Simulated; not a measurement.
**Lattice dynamics of Ta2Sb (built on the sites of a database entry of Ta2N)**

Aim: the vibrations of Ta2Sb (built on the sites of a database entry of Ta2N), their spectra, and whether the structure is stable.

Calculated with an electronic-structure code; DFT PBEsol, scalar-relativistic, plane waves, PAW.

The structure was built from a prototype and need not be the compound's stable phase.

## 1. The starting structure

The structure is trigonal, space group P-3m1 (No. 164). Conventional cell: a = 3.289 Å, b = 3.289 Å, c = 5.145 Å, α = 90.00°, β = 90.00°, γ = 120.00°. Ta has 3 Sb at 2.31 Å nearest. Nearest to Sb lie 6 Ta at 2.31 Å. Farther neighbours are not listed.

## 2. Coarse relaxation

A rough relaxation comes first, because large forces or stress need no tight tolerances yet.

The input, input.yaml:

```yaml
crystal:
  lattice:
    - [3.28851, 0.0, 0.0]
    - [-1.64426, 2.84794, 0.0]
    - [0.0, 0.0, 5.14463]
  atoms:
    - { symbol: Ta, position: [0.66666667, 0.33333333, 0.745289] }
    - { symbol: Ta, position: [0.33333333, 0.66666667, 0.254711] }
    - { symbol: Sb, position: [0.0, 0.0, 0.0] }
kpoints:
  mp_grid: { grid: [9, 9, 4] }
hamiltonian:
  xc: pbesol
scf:
  occupations: { method: gaussian, width: 0.1 }
output:
  forces: true
  stress: true
  eigenvalues: true
relax:
  adjacent_minimum: "off"
  f_tol: 0.05
  max_steps: 80
  cell: { stress_tol: 0.5 }
```

The run is started by

```console
$ dft run input.yaml --threads 8 --pin off --max-ram 14336MiB --backend cpu --events-out ev --progress --plain --runs-dir out
```

Numbers of over 12 decimals in the logs are rounded to 6 here.

The log of the run:

```text
The last accepted step is kept in <dir> (removed where the run ends without a failure and the disk answers)
Engine: dft, x86_64-unknown-linux-gnu
Pseudopotentials: kind: paw
Pseudopotential: Ta, paw, valence charge 13, recommended cutoff 420 eV (normal), Ta.paw
Pseudopotential: Sb, paw, valence charge 15, recommended cutoff 420 eV (normal), Sb.paw
Functional definition: PBEsol
  exchange = pbesol_x
[...]
cell:  # Å, volume = 59.7315 Å³
    - [3.305936, 2.9020449102338624e-6, 1.4115550255916497e-17]
    - [-1.652970, 2.863023, -2.823114343569476e-17]
    - [2.2082738698656106e-17, -3.8248425396339803e-17, 6.310796]
  atoms:
    - { symbol: Ta, position: [0.666667, 0.333333, 0.654242] }
    - { symbol: Ta, position: [0.333333, 0.666667, 0.345758] }
    - { symbol: Sb, position: [0, 0, 1.910749596608873e-18] }
[key lines of the parts left out:]
SCF converged after 7 iterations
Free energy (F): -26020.364799 eV
Fermi energy:    17.004469 eV
P = ⅓ Tr σ = 0.1599 GPa (1.599 kbar)
```

Wall time 5.1 s (8 threads of Intel Xeon Platinum 8488C (Sapphire Rapids), shared host); peak memory 0.54 GiB.

Relaxation path:

| step | energy less that of the first step (eV) | largest force component (eV/Å) | pressure (GPa) | volume (Å³) |
| --- | --- | --- | --- | --- |
| 1 | 0.0000 | 13.0468 | 109.17 | 48.18 |
| 2 | -5.9499 | 5.8881 | 37.28 | 53.77 |
| 3 | -7.8196 | 1.2964 | 21.28 | 55.01 |
| 4 | -8.3168 | 0.0920 | 8.21 | 58.15 |
| 5 | -8.4850 | 0.3298 | 0.09 | 60.32 |
| 6 | -8.5316 | 0.0697 | -1.16 | 60.37 |
| 7 | -8.5392 | 0.1330 | -0.15 | 59.85 |
| 8 | -8.5404 | 0.0003 | 0.16 | 59.63 |
| 9* | -8.5679 | 0.0008 | 0.76 | 59.63 |
| 10 | -8.5723 | 0.0047 | 0.16 | 59.73 |
| 11* | -8.5724 | 0.0047 | 0.16 | 59.73 |

Relaxation steps marked * repeat the geometry before them on a plane-wave basis chosen anew for their cell, so energy and pressure can jump there.

Forces are held to the 12 operations that the run works with; a distortion that breaks them can't arise in this run.

| cell as run | before | after | change |
| --- | --- | --- | --- |
| a (Å) | 3.289 | 3.306 | +0.5 % |
| b (Å) | 3.289 | 3.306 | +0.5 % |
| c (Å) | 5.145 | 6.311 | +22.7 % |
| volume (Å³/atom) | 16.06 | 19.91 | +24.0 % |

The atoms that moved most (Å, as changes of fractional coordinates times the final cell):

| atom | dx | dy | dz | length |
| --- | --- | --- | --- | --- |
| Ta2 | 0.000 | 0.000 | 0.575 | 0.575 |
| Ta1 | 0.000 | 0.000 | -0.575 | 0.575 |

The relaxed structure:

```cif
data_structure
_symmetry_space_group_name_H-M 'P 1'
_symmetry_Int_Tables_number 1
_cell_length_a 3.3059
_cell_length_b 3.3059
_cell_length_c 6.3108
_cell_angle_alpha 90.000
_cell_angle_beta 90.000
_cell_angle_gamma 120.000
_cell_volume 59.73
loop_
_atom_site_label
_atom_site_type_symbol
_atom_site_fract_x
_atom_site_fract_y
_atom_site_fract_z
_atom_site_occupancy
Ta1 Ta 0.66667 0.33333 0.65424 1
Ta2 Ta 0.33333 0.66667 0.34576 1
Sb3 Sb 0.00000 0.00000 0.00000 1
```

This step gave:

| Item | Value |
| --- | --- |
| pressure | 0.1599 GPa |
| volume per atom | 19.91 Å³ |
| gap on the k-mesh | 0 eV |

In this step the volume went from 16.06 to 19.91 Å³/atom.

## 3. Bringing the structure to rest

The cell and atoms are relaxed, since residual forces and stress would shift the frequencies.

input.yaml, the sections that differ from step 2:

```yaml
crystal:
  lattice:
    - [3.3059359663, 2.902e-06, 0.0]
    - [-1.6529704964, 2.8630230791, 0.0]
    - [0.0, 0.0, 6.3107963074]
  atoms:
    - { symbol: Ta, position: [0.6666666667, 0.3333333333, 0.6542420002] }
    - { symbol: Ta, position: [0.3333333333, 0.6666666667, 0.3457579998] }
    - { symbol: Sb, position: [0.0, 0.0, 0.0] }
kpoints:
  mp_grid: { grid: [15, 15, 8] }
relax:
  adjacent_minimum: "off"
  f_tol: 0.005
  max_steps: 80
  cell: { stress_tol: 0.05 }
# hamiltonian, scf, output: as in step 2
```

The log of the run:

```text
[...]
Crystal: 3 atoms, lattice volume = 59.732 Å³
Basis set: ecut = 420 eV, 1185 PW (Γ), exchange–correlation on 48×48×90 points (8 copies of the dense FFT grid, shifted against one another)
Bands: 25, of which v1, the nominal top of the filled ones, is band 21 counted from 1 (20 counted from 0)
Symmetry: 12 space group operations
[...]
k-points: 192 of 1800
[...]
--- Relaxed structure (5 steps of the walk, 4 accepted, 1 SCFs on fresh bases) ---
[...]
cell:  # Å, volume = 59.8547 Å³
    - [3.316429, 2.911236225999346e-6, -1.3397973897319358e-19]
    - [-1.658217, 2.872110, 0]
    - [-2.55757779520505e-19, 0, 6.283856]
  atoms:
    - { symbol: Ta, position: [0.666667, 0.333333, 0.654341] }
    - { symbol: Ta, position: [0.333333, 0.666667, 0.345659] }
    - { symbol: Sb, position: [0, 0, 0] }
[key lines of the parts left out:]
SCF converged after 7 iterations
Free energy (F): -26020.367740 eV
Fermi energy:    16.935452 eV
P = ⅓ Tr σ = 0.0150 GPa (0.150 kbar)
```

The job ended after 8.6 s (8 threads; peak memory 0.68 GiB).

Relaxation path:

| step | energy less that of the first step (eV) | largest force component (eV/Å) | pressure (GPa) | volume (Å³) |
| --- | --- | --- | --- | --- |
| 1 | 0.0000 | 0.0397 | 0.14 | 59.73 |
| 2 | 0.0017 | 0.1778 | -0.60 | 60.23 |
| 3 | -0.0006 | 0.0220 | -0.07 | 59.88 |
| 4 | -0.0007 | 0.0185 | 0.05 | 59.84 |
| 5 | -0.0007 | 0.0034 | 0.01 | 59.85 |
| 6* | -0.0007 | 0.0034 | 0.02 | 59.85 |

Relaxation steps marked * repeat the geometry before them on a plane-wave basis chosen anew for their cell, so energy and pressure can jump there. Relaxation step 2 was tried and not accepted.

Forces are held to the 12 operations that the run works with; a distortion that breaks them can't arise in this run.

| conventional cell, symmetrised | before | after | change |
| --- | --- | --- | --- |
| a (Å) | 3.306 | 3.316 | +0.3 % |
| b (Å) | 3.306 | 3.316 | +0.3 % |
| c (Å) | 6.311 | 6.284 | -0.4 % |
| volume (Å³/atom) | 19.91 | 19.95 | +0.2 % |

The relaxed structure:

```
Ta Sb
1.0
     3.31643    0.00000    0.00000
    -1.65822    2.87211    0.00000
     0.00000    0.00000    6.28386
Ta Sb
2 1
Cartesian
  1.6582 0.9574 4.1118
  0.0000 1.9147 2.1721
  0.0000 0.0000 0.0000
```

This step gave:

* pressure: 0.01501 GPa
* volume per atom: 19.95 Å³

In this step the volume went from 19.91 to 19.95 Å³/atom.

## 4. Relaxing to small forces for the phonons

Phonons need a cell at rest on their own settings, so the relaxation is repeated with tight tolerances on forces and stress on the k mesh and occupations of the first response run.

The input, input.yaml:

```yaml
crystal:
  lattice:
    - [3.3164285886, 2.9112e-06, 0.0]
    - [-1.6582168155, 2.872109952, 0.0]
    - [0.0, 0.0, 6.2838556443]
  atoms:
    - { symbol: Ta, position: [0.6666666667, 0.3333333333, 0.6543405229] }
    - { symbol: Ta, position: [0.3333333333, 0.6666666667, 0.3456594771] }
    - { symbol: Sb, position: [0.0, 0.0, 0.0] }
kpoints:
  mp_grid: { grid: [15, 15, 8] }
hamiltonian:
  xc: pbesol
scf:
  occupations: { method: methfessel_paxton, width: 0.2 }
output:
  forces: true
  stress: true
  eigenvalues: true
relax:
  adjacent_minimum: "off"
  f_tol: 0.001
  max_steps: 60
  cell: { stress_tol: 0.01 }
```

The log of the run:

```text
[...]
Crystal: 3 atoms, lattice volume = 59.855 Å³
Basis set: ecut = 420 eV, 1185 PW (Γ), exchange–correlation on 48×48×90 points (8 copies of the dense FFT grid, shifted against one another)
Bands: 25, of which v1, the nominal top of the filled ones, is band 21 counted from 1 (20 counted from 0)
Symmetry: 12 space group operations
[...]
k-points: 192 of 1800
[...]
--- Relaxed structure (5 steps of the walk, 4 accepted, 1 SCFs on fresh bases) ---
[...]
cell:  # Å, volume = 59.8633 Å³
    - [3.317524, 2.9121769236362976e-6, 0]
    - [-1.658764, 2.873058, 0]
    - [0, 0, 6.280609]
  atoms:
    - { symbol: Ta, position: [0.666667, 0.333333, 0.654361] }
    - { symbol: Ta, position: [0.333333, 0.666667, 0.345639] }
    - { symbol: Sb, position: [0, 0, 0] }
[key lines of the parts left out:]
SCF converged after 4 iterations
Free energy (F): -26020.361909 eV
Fermi energy:    16.935127 eV
P = ⅓ Tr σ = -0.0000 GPa (-0.000 kbar)
```

Wall time 7.7 s (8 threads); peak memory 0.68 GiB; 53 s of CPU time.

Little changed from the start: no atom moved by 0.005 Å and no cell edge by 0.1 %.

Numbers from this step:

| Property | Result |
| --- | --- |
| pressure | -2.08e-5 GPa |

The largest force component left is 0.013 meV/Å and the pressure is 0.000 GPa, within the tolerances set. The cell now holds 19.95 Å³/atom.

## 5. Modes at Γ

The zone centre comes first: it holds the modes that light can see, as far as symmetry allows. No field response is asked, since the mesh shows no gap.

input.yaml, the sections that differ from step 4:

```yaml
crystal:
  lattice:
    - [3.3175238347, 2.9122e-06, 0.0]
    - [-1.6587644394, 2.8730584624, 0.0]
    - [0.0, 0.0, 6.2806094502]
  atoms:
    - { symbol: Ta, position: [0.6666666667, 0.3333333333, 0.6543609232] }
    - { symbol: Ta, position: [0.3333333333, 0.6666666667, 0.3456390768] }
    - { symbol: Sb, position: [0.0, 0.0, 0.0] }
output:
  eigenvalues: true
phonons:
  method: dfpt
# kpoints, hamiltonian, scf: as in step 4
# relax: removed
```

The log of the run:

```text
[...]
Crystal: 3 atoms, lattice volume = 59.863 Å³
Basis set: ecut = 420 eV, 1185 PW (Γ), exchange–correlation on 48×48×90 points (8 copies of the dense FFT grid, shifted against one another)
Bands: 25, of which v1, the nominal top of the filled ones, is band 21 counted from 1 (20 counted from 0)
Symmetry: 12 space group operations
k-points: 488 of 1800 (irreducible under 2 space group operations, time reversal used)
[...]
SCF iter   1: F=—  HF=-26020.369667 eV  |F-HF|=—  |Δ(HF+E_count)|=         —  Δρ=6.07e-3  dr2=4.80e-2  ethr=1.77e-3  ⟨swp⟩=5.2  Hψ=54116  notcnv=0
[...]
SCF iter   9: F=-26020.361909 eV  HF=-26020.361909 eV  |F-HF|=1.46e-11  |Δ(HF+E_count)|=  3.64e-12  S|Δr|=    0.00e0  Δρ=3.13e-8  dr2=7.36e-13  ethr=1.00e-12  ⟨swp⟩=6.0  Hψ=49425  notcnv=0
the search or the solves at the SCF's close seem to have found levels that the self-consistency loop had missed (the run counts 1). By its estimate they hold under 1e-12 electrons; where the run keeps them, the occupations were computed again with them
SCF 1 converged in 9 iterations: F = -26020.361909 eV  dr2 = 7.36e-13
[...]
DFPT response loops at Γ: preconditioner auto → Kerker (q_TF=auto, 2.562 Å⁻¹) (partly filled bands, converged f_vac=0.000); β = 1.00, the filter's whole step (`scf.mixing.beta` (0.50) is not read by the response loops under this deck's `scf.mixing.preconditioner`; to damp them name `kerker` or `kerker_dos`, under which they read `scf.mixing.beta`, and type it under 1.00, their step now; both keys bind the ground state too); Broyden in place of MSR1
SCF converged after 9 iterations
[...]
Free energy (F): -26020.361909 eV
[...]
Internal energy: -26020.360607 eV  (E = F + TS)
E sigma→0 (E₀):  -26020.361584 eV
Entropy (-TS):   -0.001302 eV (-0.434 meV/atom)
Fermi energy:    16.935127 eV
[...]
--- Band table (eV; the first three rows and the last of 488) ---
  k-point 0: bands = [... 17 lower, 16.2038, 16.2038, 16.2185, 16.2185, 19.0417, 19.1091, 19.1091, 19.2662]
  k-point 1: bands = [... 17 lower, 16.0871, 16.0871, 16.2869, 16.2869, 19.0178, 19.1816, 19.1816, 19.3649]
  k-point 2: bands = [... 17 lower, 15.9515, 15.9515, 16.3124, 16.3124, 18.9599, 19.2967, 19.2967, 19.7042]
  k-point 487: bands = [... 17 lower, 14.2691, 15.1889, 15.6246, 16.9382, 17.6539, 18.1298, 18.8001, 21.0440]
--- Phonons (Γ-DFPT): 4 representative perturbations + reference, on 488 of 1800 k-points (Σ response iterations 12) ---
  k mesh reduced under 2 symmetry operations, with k and −k counted as one. Each operation leaves every solved perturbation unchanged. A smaller set is not used because it would not reduce the number of displacements times k-points to solve
  ASR residual: 6.773e-5 → 0.000e0 eV/Å²; symmetrization residual: 9.943e-5 eV/Å²
  ASR residual per site (eV/Å²): 4.95e-5 4.95e-5 6.77e-5
  Γ frequencies (cm⁻¹): 0.00 0.00 0.00 62.34 62.34 113.31 113.31 175.65 203.93
  non-analytic LO–TO correction: not included (Born effective charges unavailable; polar crystals: no LO–TO splitting at Γ)
```

It took 32 s on 8 threads; peak memory 2.6 GiB; 3.6 min of CPU time.

Numbers from this step:

- sum-rule residual before enforcement: 6.77e-5 eV/Å²
- point group: -3m
- highest optical mode at the zone centre (no LO-TO term): 203.9 cm⁻¹
- lowest optical zone-centre mode: 62.34 cm⁻¹

Patterns of degenerate modes are one choice out of their space. Modes at Γ, with each element's share of the kinetic energy:

| mode | frequency (cm⁻¹) | symmetry | Ta % | Sb % |
| --- | --- | --- | --- | --- |
| 1 | 0.0 | acoustic | 75 | 25 |
| 2 | 0.0 | acoustic | 75 | 25 |
| 3 | 0.0 | acoustic | 75 | 25 |
| 4 | 62.3 | Eg | 100 | 0 |
| 5 | 62.3 | Eg | 100 | 0 |
| 6 | 113.3 | Eu | 25 | 75 |
| 7 | 113.3 | Eu | 25 | 75 |
| 8 | 175.7 | A2u | 25 | 75 |
| 9 | 203.9 | A1g | 100 | 0 |

Displacements in mode 5 (62.3 cm⁻¹), the largest set to 1:
```
Ta1 -0.04  1.00  0.00
Ta2  0.04 -1.00  0.00
Sb3  0.00  0.00  0.00
```

Displacements in mode 9 (203.9 cm⁻¹), the largest set to 1:
```
Ta1  0.00  0.00  1.00
Ta2  0.00  0.00 -1.00
Sb3  0.00  0.00  0.00
```

Before it was imposed, the acoustic sum rule was missed by 6.8e-5 eV/Å². Small misses are needed for a sound result but don't prove that mesh and cutoff are converged. The lowest optical mode is real, 62.3 cm⁻¹.

(Continued in part 2 of 2.)

[Logs are printed without paths, hosts, clocks, repeated set-up lines and the standing remarks that a program may print on its own settings, such as how far it seeks lower states.]

[Hosts, paths, dates, database ids (printed as entryN), source tags and the programs' standing remarks are cut or masked in the printed files.]
